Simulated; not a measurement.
## Band gap of MoS2/WS2 (van der Waals superlattice) (P3m1) from density functionals to GW

Aim: the gap of MoS2/WS2 (van der Waals superlattice) (P3m1) at several levels of theory on one structure, with the time that each takes.

Calculated with an electronic-structure code; density functionals, hybrids and G0W0, plane waves, PAW.

The structure was built from a prototype and need not be the compound's stable phase.

## Step 1: Set-up

Symmetry: P-6m2, No. 187, hexagonal system. The conventional cell has a = 3.112 Å, b = 3.112 Å, c = 11.744 Å, α = 90.00°, β = 90.00°, γ = 120.00°. Mo has 6 S at 2.38 Å nearest. Nearest to S lie 3 Mo at 2.38 Å. Nearest to W lie 6 S at 2.39 Å. Nearest to S lie 3 W at 2.39 Å. Farther neighbours and most contacts between anions are not listed.

The structure was relaxed with PBEsol-D3(BJ). The runs that relaxed it are not among those shown. Spin-orbit coupling is left out unless a step names it.

The logs state that the PAW files were generated under PBE.

## Step 2: PBEsol on the 12×12×2 mesh

Levels along a band path and on the mesh show where this functional puts the band edges.

This step: DFT, PBEsol, plane waves, PAW; PAW set soft_1.

Contents of input.yaml:

```yaml
crystal:
  lattice:
    - [3.1121120014, 0.0, 0.0]
    - [-1.5560560007, 2.6951680527, 0.0]
    - [0.0, 0.0, 11.7440162626]
  atoms:
    - { symbol: Mo, position: [0.3333333333, 0.6666666667, 0.2499747247] }
    - { symbol: S, position: [0.6666666667, 0.3333333333, 0.3829651741] }
    - { symbol: S, position: [0.6666666667, 0.3333333333, 0.1169856793] }
    - { symbol: W, position: [0.6666666667, 0.3333333333, 0.750025261] }
    - { symbol: S, position: [0.3333333333, 0.6666666667, 0.8840237041] }
    - { symbol: S, position: [0.3333333333, 0.6666666667, 0.6160254567] }
kpoints:
  mp_grid: { grid: [12, 12, 2] }
  band_path:
    path:
      - [[0.0, 0.0, 0.0], [0.5, 0.0, 0.0], [0.33333333, 0.33333333, 0.0], [0.0, 0.0, 0.0], [0.0, 0.0, 0.5], [0.5, 0.0, 0.5], [0.33333333, 0.33333333, 0.5], [0.0, 0.0, 0.5]]
      - [[0.5, 0.0, 0.5], [0.5, 0.0, 0.0]]
      - [[0.33333333, 0.33333333, 0.5], [0.33333333, 0.33333333, 0.0]]
    npoints: 10
hamiltonian:
  xc: pbesol
  pseudopotentials: { kind: paw, paw: { folder: soft_1 }, xc_functional: pbe }
scf:
  occupations: { method: fermi_dirac, width: 0.02 }
  n_extra_bands: 6
output:
  eigenvalues: true
  write_density: true
  write_potential: true
  elf: true
  volumetric_format: npy
```

Run with:

```sh
$ dft run input.yaml --threads 3 --pin off --max-ram 92160MiB --backend cuda --events-out ev --progress --plain --runs-dir out --devices 1 --max-vram 13GiB
```

Numbers of over 12 decimals in the logs are rounded to 6 here.

Output:

```text
scf.n_extra_bands = 6 over 26 filled bands (N_el = 52.0): the run solves 32 bands
GPUs: using 1 of 1 available (devices: 1).
Engine: dft, x86_64-unknown-linux-gnu
Pseudopotentials: kind: paw
Pseudopotential: Mo, paw, valence charge 14, recommended cutoff 420 eV (normal), soft_1/Mo.paw
Pseudopotential: S, paw, valence charge 6, recommended cutoff 420 eV (normal), soft_1/S.paw
Pseudopotential: W, paw, valence charge 14, recommended cutoff 420 eV (normal), soft_1/W.paw
Functional definition: PBEsol
  exchange = pbesol_x
  correlation = pbesol_c
device memory: the entry about to start is reckoned to put 2.5 GiB on a device that reports 57.3 GiB free (of which the cap on the GPU budget leaves the run 13.0 GiB)
GPU FFT provider: cuFFT
GPU libraries: cuBLAS 13.8.2, cuFFT 12.4.0, cuSOLVER 12.3.4
Crystal: 6 atoms, lattice volume = 98.505 Å³
Basis set: ecut = 420 eV, 1899 PW (Γ)
Bands: 32, of which v1, the nominal top of the filled ones, is band 26 counted from 1 (25 counted from 0)
Symmetry: 6 space group operations
Space group: P3m1 (ITA 156), of the structure as read, at distance tolerance 4.6e-5 Å
k-points: 38 of 288 (time reversal used)
Non-local potential: Mo, projectors of the file, l = 0: 3, l = 1: 2, l = 2: 2, l = 3: 1
Non-local potential: S, projectors of the file, l = 0: 2, l = 1: 2, l = 2: 1
Non-local potential: W, projectors of the file, l = 0: 3, l = 1: 2, l = 2: 2, l = 3: 1
PAW form: soft (Blöchl's): semilocal exchange-correlation on the pseudo side does not see the compensation charge
PAW frozen core: Mo, regenerated for the run's functional, and the local potential with it (the file was generated under x = pbe(κ = 0.804, μ = 0.219515), c = pbe(β = 0.066725))
PAW frozen core: S, regenerated for the run's functional, and the local potential with it (the file was generated under x = pbe(κ = 0.804, μ = 0.219515), c = pbe(β = 0.066725))
PAW frozen core: W, regenerated for the run's functional, and the local potential with it (the file was generated under x = pbe(κ = 0.804, μ = 0.219515), c = pbe(β = 0.066725))
PAW one-centre angular grid: Mo, 590 points (default); XC on 64 Gauss nodes
PAW one-centre angular grid: S, 110 points (default); XC on 64 Gauss nodes
PAW one-centre angular grid: W, 590 points (default); XC on 64 Gauss nodes
Initial density: superposition of atomic densities (chi_scale 0.1, normalization cell), built separately for each of the 2 bonded fragments (scf.initial_density.interfragment_charge_transfer: auto; true builds it for the cell as a whole; a typed value also counts as a typed key of the start: scf.initial_density.chi_scale says what that changes, if anything)
Initial wavefunctions: pseudopotential atomic-orbital guess
GPU buffer pool allocated for 46080 grid points (all kernels)
GPU transforms: local potential and band sums: pruned to the plane-wave sphere, on 24×24×80
Functional: x = pbesol(κ = 0.804, μ = 0.123457), c = pbesol(β = 0.046)
SCF iter   1: F=—  HF=-18701.509448 eV  |F-HF|=—  |Δ(HF+E_count)|=         —  Δρ=5.27e-2  dr2=4.14e0  ethr=3.10e-3  ⟨swp⟩=9.9  Hψ=7094  notcnv=0
preconditioner: auto → Resta (q_TF=auto, 2.453 Å⁻¹)  ε∞=7.9  [insulator: Δε(μ)=0.498 eV  Ē_g=8.541 eV  σ=0.020 eV  W_gap=1.00  n_scr=26 (ndim 8)  ℏωp=22.4 eV  f_vac=0.000  D(μ)=0.00/eV (n_scr^D=0)  ε∞_Penn≈7.9]
SCF iter   2: F=—  HF=-18700.549083 eV  |F-HF|=—  |Δ(HF+E_count)|=   9.60e-1  Δρ=2.86e-2  dr2=1.21e0  ethr=3.10e-3  ⟨swp⟩=2.6  Hψ=2249  notcnv=0  defer=19
SCF iter   3: F=—  HF=-18700.200665 eV  |F-HF|=—  |Δ(HF+E_count)|=   3.48e-1  Δρ=5.09e-3  dr2=2.78e-2  ethr=2.32e-3  ⟨swp⟩=2.9  Hψ=2148  notcnv=0  defer=19
SCF iter   4: F=—  HF=-18700.197699 eV  |F-HF|=—  |Δ(HF+E_count)|=   2.97e-3  Δρ=1.41e-3  dr2=2.89e-3  ethr=5.35e-5  ⟨swp⟩=3.0  Hψ=2541  notcnv=0  defer=19
SCF iter   5: F=—  HF=-18700.197663 eV  |F-HF|=—  |Δ(HF+E_count)|=   3.62e-5  Δρ=3.89e-4  dr2=1.97e-4  ethr=5.56e-6  ⟨swp⟩=2.0  Hψ=2093  notcnv=0  defer=19
SCF iter   6: F=—  HF=-18700.197802 eV  |F-HF|=—  |Δ(HF+E_count)|=   1.40e-4  Δρ=8.96e-5  dr2=1.19e-5  ethr=3.79e-7  ⟨swp⟩=2.0  Hψ=1733  notcnv=0  defer=19
SCF iter   7: F=—  HF=-18700.197843 eV  |F-HF|=—  |Δ(HF+E_count)|=   4.08e-5  Δρ=1.94e-5  dr2=4.01e-7  ethr=2.29e-8  ⟨swp⟩=2.0  Hψ=1864  notcnv=0  defer=19
SCF iter   8: F=-18700.197844 eV  HF=-18700.197844 eV  |F-HF|=8.78e-9  |Δ(HF+E_count)|=   3.34e-7  Δρ=3.72e-6  dr2=2.08e-8  ethr=1.92e-10  ⟨swp⟩=7.8  Hψ=4249  notcnv=0
SCF 1 converged in 8 iterations: F = -18700.197844 eV  dr2 = 2.08e-8
[...]
device memory: the entry about to start is reckoned to put 1.7 GiB on a device that reports 57.3 GiB free (of which the cap on the GPU budget leaves the run 13.0 GiB)
NSCF: frozen V_eff on 93 k-points
SCF converged after 8 iterations
Free energy (F): -18700.197844 eV
Harris-Foulkes:  -18700.197844 eV  (|F-HF|=8.78e-9)
Internal energy: -18700.197844 eV  (E = F + TS)
E sigma→0 (E₀):  -18700.197844 eV
Fermi energy:    13.011720 eV
--- Per-component energies (eV) ---
  E_band       = -280.239106
  E_kinetic    = 1274.547957
  E_local      = -3266.649055  (includes V_loc(G=0)·N_el)
  E_nonlocal   = 266.341560
  E_hartree    = 1297.551567
  E_xc         = -796.997049
  E_vxc        = -785.813567  (∫ρ·V_xc dr)
  E_paw        = -13974.633042  (= ΣΔE_a)
  E_vpaw       = -363.774291  (= ΣTr[D̂ρ^β])
  E_aug_tail   = 0.000194  (compensation charges beyond the density's cutoff)
  E_ewald      = -3501.038931
  E_core_change = 0.678955  (= ΣΔE_core)
  E_smearing   = -0.000000  (= −TS)
  E_closure    = -0.000000  (closes the sum)
  Σ components = -18700.197844   (vs F -18700.197844, Δ=0.00e0)
--- Band table (eV; the first three rows and the last of 38) ---
  k-point 0: bands = [... 22 lower, 10.4824, 11.1327, 11.6211, 12.7354, 14.7281, 14.7281, 14.8838, 14.8838, ... 2 higher]
  k-point 1: bands = [... 22 lower, 10.4630, 10.4630, 12.3804, 12.5114, 14.7111, 14.7111, 14.9239, 14.9239, ... 2 higher]
  k-point 2: bands = [... 22 lower, 10.4776, 11.1637, 11.6955, 12.4447, 14.6142, 14.7415, 14.7569, 14.9147, ... 2 higher]
  k-point 37: bands = [... 22 lower, 9.4684, 9.4726, 11.7500, 11.9189, 13.7116, 14.0680, 14.6818, 15.0380, ... 2 higher]
```

It took 8.4 s on 1 × NVIDIA H100 80GB HBM3 (shared by 6 runs) with 3 threads of AMD EPYC 7R13 (Zen 3), shared host; peak memory 0.95 GiB; 12 s of CPU time.

Numbers from this step:

* filled bands: 26
* gap: 0.5885 eV
* valence top at: Γ
* conduction bottom at: k = (0.167, 0.167, 0.000)
* least direct gap: 1.657 eV

Over mesh and path the gap is 0.589 eV, from k = Γ to k = (0.167, 0.167, 0.000). The least direct gap found is 1.657 eV, at k = (0.333, 0.333, 0.000).

## Step 3: PBEsol+SOC on the 12×12×2 mesh

This run has two-component orbitals with spin-orbit coupling.

This step: DFT, PBEsol with spin-orbit coupling, plane waves, PAW; PAW set soft_1.

Contents of input.yaml:

```yaml
crystal:
  lattice:
    - [3.1121120014, 0.0, 0.0]
    - [-1.5560560007, 2.6951680527, 0.0]
    - [0.0, 0.0, 11.7440162626]
  atoms:
    - { symbol: Mo, position: [0.3333333333, 0.6666666667, 0.2499747247] }
    - { symbol: S, position: [0.6666666667, 0.3333333333, 0.3829651741] }
    - { symbol: S, position: [0.6666666667, 0.3333333333, 0.1169856793] }
    - { symbol: W, position: [0.6666666667, 0.3333333333, 0.750025261] }
    - { symbol: S, position: [0.3333333333, 0.6666666667, 0.8840237041] }
    - { symbol: S, position: [0.3333333333, 0.6666666667, 0.6160254567] }
kpoints:
  mp_grid: { grid: [12, 12, 2] }
  band_path:
    path:
      - [0.0, 0.0, 0.0]
      - [0.5, 0.0, 0.0]
      - [0.33333333, 0.33333333, 0.0]
      - [0.0, 0.0, 0.5]
      - [0.5, 0.0, 0.5]
      - [0.33333333, 0.33333333, 0.5]
      - [0.1666666667, 0.1666666667, 0.0]
    npoints: 1
hamiltonian:
  xc: pbesol
  pseudopotentials: { kind: paw_fr, paw: { folder: soft_1 }, xc_functional: pbe }
scf:
  occupations: { method: fermi_dirac, width: 0.02 }
  n_extra_bands: 12
magnetization:
  noncollinear: true
  spin_orbit: true
output:
  eigenvalues: true
```

Output:

```text
[...]
GPUs: using 1 of 1 available (devices: 1).
[...]
non-collinear run that drives no moment, with spin-orbit: no starting moment large enough to seed its density (crystal.atoms[].spin), no starting occupations that ask for one, no magnetisation constraint and no magnetic field, so the semilocal B_xc is pinned to zero
[...]
GPU FFT provider: cuFFT
GPU libraries: cuBLAS 13.8.2, cuFFT 12.4.0, cuSOLVER 12.3.4
Crystal: 6 atoms, lattice volume = 98.505 Å³
Basis set: ecut = 420 eV, 1899 PW (Γ)
Bands: 64, of which v1, the nominal top of the filled ones, is band 52 counted from 1 (51 counted from 0)
Symmetry: 6 space group operations + 6 with time reversal
[...]
k-points: 38 of 288 (time reversal used)
Projection manifold: j_resolved (fully-relativistic pseudo-atomic orbitals)
[...]
GPU buffer pool allocated for 46080 grid points (all kernels)
[...]
site 1: m = (+0.0000, +0.0000, +0.0000) μB, |m| = 0.0000 μB  (R = 0.98 Å)
  site 2: m = (+0.0000, +0.0000, +0.0000) μB, |m| = 0.0000 μB  (R = 0.98 Å)
  site 3: m = (+0.0000, +0.0000, +0.0000) μB, |m| = 0.0000 μB  (R = 0.99 Å)
  site 4: m = (+0.0000, +0.0000, +0.0000) μB, |m| = 0.0000 μB  (R = 0.99 Å)
  site 5: m = (+0.0000, +0.0000, +0.0000) μB, |m| = 0.0000 μB  (R = 0.99 Å)
Free energy (F): -18725.490132 eV
[...]
Internal energy: -18725.490132 eV  (E = F + TS)
E sigma→0 (E₀):  -18725.490132 eV
Fermi energy:    13.009079 eV
[...]
--- Band table (eV; the first three rows and the last of 38) ---
  k-point 0: bands = [... 48 lower, 11.6154, 11.6154, 12.7489, 12.7489, 14.6863, 14.6863, 14.7603, 14.7603, ... 8 higher]
  k-point 1: bands = [... 48 lower, 12.3818, 12.3818, 12.5296, 12.5296, 14.6734, 14.6734, 14.7457, 14.7457, ... 8 higher]
  k-point 2: bands = [... 48 lower, 11.6906, 11.6907, 12.4573, 12.4573, 14.6059, 14.6059, 14.7172, 14.7173, ... 8 higher]
  k-point 37: bands = [... 48 lower, 11.6815, 11.7315, 11.8224, 12.1173, 13.7085, 13.7115, 14.0107, 14.0625, ... 8 higher]
[key lines of the parts left out:]
SCF converged after 9 iterations
Magnetization: |M| = 0.0000 μB,  M = (+0.0000, +0.0000, +0.0000) μB
```

Wall time 9.5 s (1 × NVIDIA H100 80GB HBM3 (shared by 6 runs) with 3 threads); peak memory 0.98 GiB.

Numbers from this step:

```
gap                  : 0.5437 eV
valence top at       : Γ
conduction bottom at : k = (0.167, 0.167, 0.000)
least direct gap     : 1.482 eV
```

Over mesh and listed points the gap is 0.544 eV, from k = Γ to k = (0.167, 0.167, 0.000). The least direct gap found is 1.482 eV, at k = (0.333, 0.333, 0.000). PBEsol+SOC against PBEsol: 0.544 − 0.589 = −0.045 eV, with the same mesh, set of files (read in its fully relativistic form for the spin-orbit run) and cutoff, and both edges at the same k points. The spin-orbit run sees mesh and listed points alone, so its gap is an upper bound: the coupling can move an edge off these points, the more so as this crystal has no centre of inversion, and the change over the zone, its sign included where it is small, is not known.

## Step 4: HSE06 on the 6×6×2 mesh

HSE06 mixes in a quarter of exact exchange at short range.

This step: DFT, HSE06, plane waves, PAW; PAW set soft_1.

input.yaml, as its differences from that of step 3:

```diff
@@ -13,3 +13,3 @@
 kpoints:
-  mp_grid: { grid: [12, 12, 2] }
+  mp_grid: { grid: [6, 6, 2] }
   band_path:
@@ -25,10 +25,7 @@
 hamiltonian:
-  xc: pbesol
-  pseudopotentials: { kind: paw_fr, paw: { folder: soft_1 }, xc_functional: pbe }
+  xc: hse06
+  pseudopotentials: { kind: paw, paw: { folder: soft_1 } }
 scf:
-  occupations: { method: fermi_dirac, width: 0.02 }
-  n_extra_bands: 12
-magnetization:
-  noncollinear: true
-  spin_orbit: true
+  occupations: { method: fixed }
+  n_extra_bands: 6
 output:
```

Output:

```text
[...]
GPUs: using 1 of 1 available (devices: 1).
[...]
davidson cushion auto → on  (no smearing: the cushion is to keep the highest requested band from converging to the state above it; pin scf.eigensolver.cushion to override)
[...]
GPU FFT provider: cuFFT
GPU libraries: cuBLAS 13.8.2, cuFFT 12.4.0, cuSOLVER 12.3.4
Crystal: 6 atoms, lattice volume = 98.505 Å³
Basis set: ecut = 420 eV, 1899 PW (Γ)
[...]
Fermi energy:    12.509026 eV
[...]
--- Band table (eV; the first three rows and the last of 14) ---
  k-point 0: bands = [... 22 lower, 10.0180, 10.7879, 11.1241, 12.5090, 15.1803, 15.1803, 15.2946, 15.2946, ... 2 higher]
  k-point 1: bands = [... 22 lower, 9.9944, 9.9944, 12.0644, 12.2539, 15.1584, 15.1584, 15.3625, 15.3625, ... 2 higher]
  k-point 2: bands = [... 22 lower, 9.8044, 10.7986, 10.9380, 11.3937, 14.5124, 14.8139, 15.0605, 15.2916, ... 2 higher]
  k-point 13: bands = [... 22 lower, 8.7627, 8.7644, 11.4803, 11.6857, 13.9315, 14.3624, 15.1997, 15.5981, ... 2 higher]
[key lines of the parts left out:]
Free energy (F): -18960.083338 eV
```

Wall time 18 s (1 × NVIDIA H100 80GB HBM3 (shared by 6 runs) with 3 threads); peak memory 1.4 GiB.

This step gave:

| Quantity | Value |
| --- | --- |
| gap | 1.137 eV |
| valence top at | Γ |
| conduction bottom at | k = (0.167, 0.167, 0.000) |
| least direct gap | 2.120 eV |
| exact-exchange fraction | 0.25 |

Over mesh and listed points the gap is 1.137 eV, from k = Γ to k = (0.167, 0.167, 0.000). The least direct gap found is 2.120 eV, at k = (0.333, 0.333, 0.000). HSE06 against PBEsol: 1.137 − 0.589 = +0.548 eV. The runs also differ in mesh (12×12×2 and 6×6×2), so how much of this comes from the functional alone is not known.

## Step 5: G0W0@PBEsol, 9×9×2 mesh, 410 empty bands, screening to 150 eV, PAW set soft_1 files

G0W0 replaces the xc potential by a self-energy built once from the orbitals of the start. Levels are corrected in the window of bands that the input names, at points of the mesh.

This step: G0W0 on PBEsol, plane waves, PAW; PAW set soft_1.

Contents of input.yaml:

```yaml
crystal:
  lattice:
    - [3.1121120014, 0.0, 0.0]
    - [-1.5560560007, 2.6951680527, 0.0]
    - [0.0, 0.0, 11.7440162626]
  atoms:
    - { symbol: Mo, position: [0.3333333333, 0.6666666667, 0.2499747247] }
    - { symbol: S, position: [0.6666666667, 0.3333333333, 0.3829651741] }
    - { symbol: S, position: [0.6666666667, 0.3333333333, 0.1169856793] }
    - { symbol: W, position: [0.6666666667, 0.3333333333, 0.750025261] }
    - { symbol: S, position: [0.3333333333, 0.6666666667, 0.8840237041] }
    - { symbol: S, position: [0.3333333333, 0.6666666667, 0.6160254567] }
kpoints:
  mp_grid: { grid: [9, 9, 2] }
hamiltonian:
  xc: pbesol
  pseudopotentials: { kind: paw, paw: { folder: soft_1 }, xc_functional: pbe }
scf:
  occupations: { method: fixed }
gw:
  n_empty_bands: 410
  ecut_chi: 150.0
  qp_bands: [v2, c2]
  qp_kpoints: band_edges
  screening: { model: contour_deformation }
```

Output:

```text
GPUs: using 1 of 1 available (devices: 1).
[...]
GPU FFT provider: cuFFT
GPU libraries: cuBLAS 13.8.2, cuFFT 12.4.0, cuSOLVER 12.3.4
Crystal: 6 atoms, lattice volume = 98.505 Å³
Basis set: ecut = 420 eV, 1899 PW (Γ)
Bands: 32, of which v1, the nominal top of the filled ones, is band 26 counted from 1 (25 counted from 0)
Symmetry: 6 space group operations
[...]
k-points: 24 of 162 (time reversal used)
[...]
1    28     14.7111   -13.7394    -4.3796   -18.4557  0.7491    15.0497    15.0478  root
[...]
23    25     11.7501   -19.0722     0.3795   -18.7308  0.7490    11.7883    11.7883  root
    23    26     11.9189   -18.6237     0.4170   -18.0702  0.7657    11.7822    11.7825  root
    23    27     13.7116   -16.1855    -4.0391   -20.6793  0.7436    14.1690    14.1662  root
    23    28     14.0679   -15.8661    -3.9609   -20.1476  0.7641    14.3898    14.3885  root
[key lines of the parts left out:]
SCF converged after 9 iterations
Free energy (F): -18700.197644 eV
Fermi energy:    12.735333 eV
```

Elapsed: 1.7 min, on 1 × NVIDIA H100 80GB HBM3 (shared by 6 runs) with 3 threads; peak memory 2.3 GiB.

Numbers from this step:

```
bands summed                                    : 436
RPA ε∞ on this mesh (eigenvalues)               : 8.195, 14.83, 14.83
plane waves in the screening matrix             : 401
G0W0 gap over the corrected points              : 1.113 eV
k of the valence top                            : 0, 0, 0
k of the conduction bottom                      : 0.1111, 0.2222, 0
starting gap on the mesh                        : 0.6969 eV
Z at the valence top                            : 0.7558
Z at the conduction bottom                      : 0.7626
least direct G0W0 gap over the corrected points : 2.199 eV
```

Over 16 of 24 irreducible mesh points the G0W0 gap is 1.113 eV, from k = Γ to k = (0.111, 0.222, 0.000). The PBEsol gap of this run on the mesh is 0.697 eV. The two states that bound the G0W0 gap lie that far apart at the start, so the correction of the gap is 1.113 − 0.697 = +0.416 eV.

(Continued in part 2 of 2.)

[Paths, hosts, dates, memory and timing lines, banners, echoed tables and standing remarks are left out of the program output.]

[Logs are printed without paths, hosts, clocks, repeated set-up lines and the standing remarks that a program may print on its own settings, such as how far it seeks lower states.]

[Runs of the session that timed out or met a known fault of the program may be left out.]

[Cells called generated may have been cut or substituted from an entry of the Crystallography Open Database or the Materials Project.]

[Hosts, paths, dates, database ids (printed as entryN), source tags and the programs' standing remarks are cut or masked in the printed files.]

[Where an RPA ε∞ is given, it is that of the G0W0 mesh and is not shown converged in it. Names of k-points follow the symmetry that the program found, which can be lower than the space group named. Band edges on a path are those of the sampled points; other points can move an edge, and change direct to indirect where valleys lie close.]

[Hybrid gaps are those of their k-mesh and are not shown converged in it.]
